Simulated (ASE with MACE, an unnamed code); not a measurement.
# H:Ge(100)-2x1 and trimethylaluminium: energies of the steps

Which steps of the reaction of trimethylaluminium with H:Ge(100)-2x1 release energy, and how far does that hang on the level of theory?

Calculated with the unnamed code: Kohn-Sham DFT, PBE+D3(BJ), PAW (set soft_2), plane waves; cutoff 420 eV, fermi-dirac smearing of 0.025 eV (for the slabs). Every cell is relaxed with this functional, then solved at fixed geometry with r2SCAN+D4, PBE and RPBE+D3(BJ). Cutoffs: 420 eV for PBE+D3(BJ), PBE and RPBE+D3(BJ); 500 eV for r2SCAN+D4.

**The cells**

The cell holds 96 atoms: 60 Ge and 36 H. Cell: a = 16.292 Å, b = 12.219 Å, c = 23.953 Å, α = 90.0°, β = 90.0°, γ = 90.0°. It derives from Ge (H:Ge(100)-2x1). The starting structure: Diamond Ge(100), 4 x 3 surface cells, five layers, dimers with one H on each atom, bottom capped by H (lattice constants typed as starting values near PBE's), about 15 Å of vacuum, lower atoms held. Vacuum lies along c. 48 atoms are held.

- Trimethylaluminium on H:Ge(100)-2x1: one whole molecule of trimethylaluminium lowered over an Ge-H group, eased by MACE.
- Trimethylaluminium after losing CH4 on H:Ge(100)-2x1: the H of one Ge-H group replaced by the Al fragment of trimethylaluminium less one ligand, eased by MACE.
- Trimethylaluminium fragment with one ligand changed to OH on H:Ge(100)-2x1: the bound fragment with one more ligand replaced by OH, eased by MACE.

Molecules sit alone in boxes of 12 to 16 Å, at Γ at every level, with a smearing of 0.01 eV.

The input of the single point on the relaxed bare surface:

```yaml
crystal:
  lattice:
    - [16.29174, 0.0, 0.0]
    - [0.0, 12.21881, 0.0]
    - [0.0, 0.0, 23.95266]
  atoms:
    - { symbol: Ge, position: [0.0, 0.0, 0.07887] }
    - { symbol: Ge, position: [0.125, 0.0, 0.13899] }
    - { symbol: Ge, position: [0.125, 0.16667, 0.19345] }
    - { symbol: Ge, position: [0.00589, 0.16667, 0.25604] }
    [... 90 atom lines left out ...]
    - { symbol: H, position: [0.73383, 0.33333, 0.36842] }
    - { symbol: H, position: [0.73383, 0.66667, 0.36842] }
kpoints:
  mp_grid: { grid: [1, 1, 1] }
hamiltonian:
  xc: pbe
  dispersion: d3bj
scf:
  occupations: { method: fermi_dirac, width: 0.025 }
output:
  forces: true
  populations: true
  dos:
    method: { smearing: { sigma: 0.08 } }
    de: 0.1
    projected: { site_lists: { Ge: [Ge], H: [H] } }
  eigenvalues: true
  write_density: true
  write_potential: true
  volumetric_format: npy
```

| cell | formula | k-mesh | relaxation steps | gain on relaxing (eV) | free energy, PBE+D3(BJ) (eV) | Kohn-Sham gap (eV) | time of its runs on this page |
| --- | --- | --- | --- | --- | --- | --- | --- |
| H:Ge(100)-2x1 | Ge60H36 | 1×1×1 | 3 | 0.42 | -258267.597 | 1.24 | 30 s |
| trimethylaluminium on H:Ge(100)-2x1 | AlGe60H45C3 | 1×1×1 | 24 | 0.86 | -259703.209 | 1.25 | 68 s |
| trimethylaluminium after losing CH4 on H:Ge(100)-2x1 | AlGe60H41C2 | 1×1×1 | 18 | 0.86 | -259387.881 | 1.24 | 56 s |
| trimethylaluminium fragment with one ligand changed to OH on H:Ge(100)-2x1 | AlGe60H39CO | 1×1×1 | 23 | 0.85 | -259672.757 | 1.23 | 72 s |
| CH4 | H4C | 1×1×1 | 4 | 0.10 | -315.741 | 8.89 | 11 s |
| H2O | H2O | 1×1×1 | 4 | 0.15 | -599.231 | 6.23 | 11 s |
| trimethylaluminium | AlH9C3 | 1×1×1 | 5 | 0.04 | -1435.052 | 5.10 | 16 s |

The gap is that between the highest filled and lowest empty Kohn-Sham level; a dash marks none computed or no clear gap.

**Reaction energies**

Products less reactants, from the free energies above and their like at the other levels, in eV; negative values release energy:

| change | PBE+D3(BJ) | r2SCAN+D4 | PBE | RPBE+D3(BJ) |
| --- | --- | --- | --- | --- |
| adsorption of trimethylaluminium | -0.56 | -0.47 | -0.12 | -0.68 |
| ligand exchange: surface + trimethylaluminium → bound fragment + CH4 | -0.97 | -0.87 | -0.73 | -1.11 |
| co-reactant step: bound fragment + H2O → OH + CH4 | -1.39 | -1.50 | -1.42 | -1.29 |

Worked for the first row at PBE+D3(BJ): (-259703.209) − (-258267.597) − (-1435.052) = -0.559 eV (from unrounded energies).

**What the relaxations did**

Bonds are pairs closer than 1.18 times the sum of covalent radii; a bond counts as made or broken only if it crosses from under that bound to over 1.3 times, or back. All concern the added atoms.

| cell | bonds to the surface at the end | nearest contact (Å) | made in DFT | broken in DFT | largest move (Å) |
| --- | --- | --- | --- | --- | --- |
| trimethylaluminium on H:Ge(100)-2x1 | none | Al–H 1.96 | none | none | 2.54 |
| trimethylaluminium after losing CH4 on H:Ge(100)-2x1 | 1 Al–Ge | Al–Ge 2.48 | none | none | 1.31 |
| trimethylaluminium fragment with one ligand changed to OH on H:Ge(100)-2x1 | 1 Al–Ge | H–H 2.32 | none | none | 2.20 |

**Findings**

Row 1 releases 0.56 eV at PBE+D3(BJ). The molecule stays whole, with no bond to the surface by this rule. At the same geometries the levels give -0.68 (RPBE+D3(BJ)) to -0.12 eV (PBE) and the D3 term supplies -0.43 eV of it. Row 2 releases 0.97 eV at PBE+D3(BJ). At the same geometries the levels give -1.11 (RPBE+D3(BJ)) to -0.73 eV (PBE) and the D3 term supplies -0.24 eV of it. Row 3 releases 1.39 eV at PBE+D3(BJ). At the same geometries the levels give -1.50 (r2SCAN+D4) to -1.29 eV (RPBE+D3(BJ)) and the D3 term supplies +0.03 eV of it. Counted from the adsorbed state, the exchange releases 0.41 eV, with the by-product taken away as gas.

Limits: These are static energies with no barriers, zero-point energy or heat. Where a gas molecule is taken up, its entropy is lost, which at room temperature and above is worth several tenths of an eV to over 1 eV a molecule and isn't counted. All slabs, the starting one too, were first eased by a machine-learned potential, and one starting arrangement a cell was relaxed; others may lie lower. Only one face is changed, and the cells carry no dipole correction. Levels with D3 or D4 differ in the size of their dispersion terms as well as in the functional. The reference for trimethylaluminium is the monomer, though the vapour holds dimers; counting from a dimer would weaken the binding by some tenths of an eV. In some runs the program notes that positions were snapped to a detected symmetry and the exchange-correlation potential is rough where the density is thin.

Measured cost of this study's runs, whether or not they are used above, on shared hosts:

| program | run | level | formula | atoms | k-mesh | cutoff | hardware | runs | wall time |
| --- | --- | --- | --- | --- | --- | --- | --- | --- | --- |
| unnamed code | SCF | PBE+D3(BJ) | Ge5H3 | 96 | 1×1×1 | 420 eV | 1 × NVIDIA H100 80GB HBM3 with 6 threads of AMD EPYC 7R13 (Zen 3) | 1 | 3.5 s |
| unnamed code | relaxation of atoms | PBE+D3(BJ) | various | 3 to 109 | 1×1×1 | 420 eV | 1 × NVIDIA H100 80GB HBM3 with 6 threads of AMD EPYC 7R13 (Zen 3) | 7 | 2.1 to 50 s each |
| unnamed code | SCF and DOS | PBE+D3(BJ) | various | 3 to 109 | 1×1×1 | 420 eV | 1 × NVIDIA H100 80GB HBM3 with 6 threads of AMD EPYC 7R13 (Zen 3) | 7 | 1.5 to 7.2 s each |
| unnamed code | SCF | r2SCAN+D4 | various | 3 to 109 | 1×1×1 | 500 eV | 1 × NVIDIA H100 80GB HBM3 with 6 threads of AMD EPYC 7R13 (Zen 3) | 7 | 2.9 to 7.7 s each |
| unnamed code | SCF | PBE | various | 3 to 109 | 1×1×1 | 420 eV | 1 × NVIDIA H100 80GB HBM3 with 6 threads of AMD EPYC 7R13 (Zen 3) | 7 | 1.7 to 4.1 s each |
| unnamed code | SCF | RPBE+D3(BJ) | various | 3 to 109 | 1×1×1 | 420 eV | 1 × NVIDIA H100 80GB HBM3 with 6 threads of AMD EPYC 7R13 (Zen 3) | 7 | 1.9 to 4.2 s each |

[Logs are printed without paths, hosts, clocks, repeated set-up lines and the standing remarks that a program may print on its own settings, such as how far it seeks lower states.]

[Hosts, paths, dates, database ids (printed as entryN), source tags and the programs' standing remarks are cut or masked in the printed files.]
